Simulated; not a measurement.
Computed results, one entry a study.

```
LaMg6Ir: relaxing a made-up structure
1.0
     4.44187    0.00000    0.00000
     0.00000    3.07342    6.94088
     0.00000   -3.07342    6.94088
Ir La Mg
1 1 6
Direct
  0.00000 0.87707 0.87707
  0.50000 0.72549 0.72549
  0.50000 0.14035 0.14035
  0.50000 0.17073 0.67926
  0.50000 0.67926 0.17073
  0.00000 0.30667 0.30667
  0.00000 0.30705 0.79947
  0.00000 0.79947 0.30705
# method: DFT, PBE, plane-wave PAW, files of the set soft_1, scalar-relativistic, no spin, cell and ions relaxed at zero pressure; PAW set soft_1 (and 1 further level or step)
# program: unnamed code
# settings of one run: cutoff 420 eV, 5×5×5 k-mesh, Fermi-Dirac occupations, smearing width 0.05 eV, PAW set soft 1
# cost: 2 runs, 90 s in all on 4 threads of AMD EPYC 7B13 (Zen 3), shared host (the runs of this entry)
# notes: Bands cross the Fermi level, so it is a metal or semimetal at this level. Spin-orbit coupling is left out, which can matter for elements this heavy. The runs have no spin, and magnetism wasn’t tested.
# space group, relaxed: Amm2
# conventional cell: a = 4.442, b = 6.147, c = 13.882 Å; α = 90.0°, β = 90.0°, γ = 90.0°
# volume per atom: 23.69 Å³ (guess 24.53)
```

[Logs are printed without paths, hosts, clocks, repeated set-up lines and the standing remarks that a program may print on its own settings, such as how far it seeks lower states.]

[Hosts, paths, dates, database ids (printed as entryN), source tags and the programs' standing remarks are cut or masked in the printed files.]
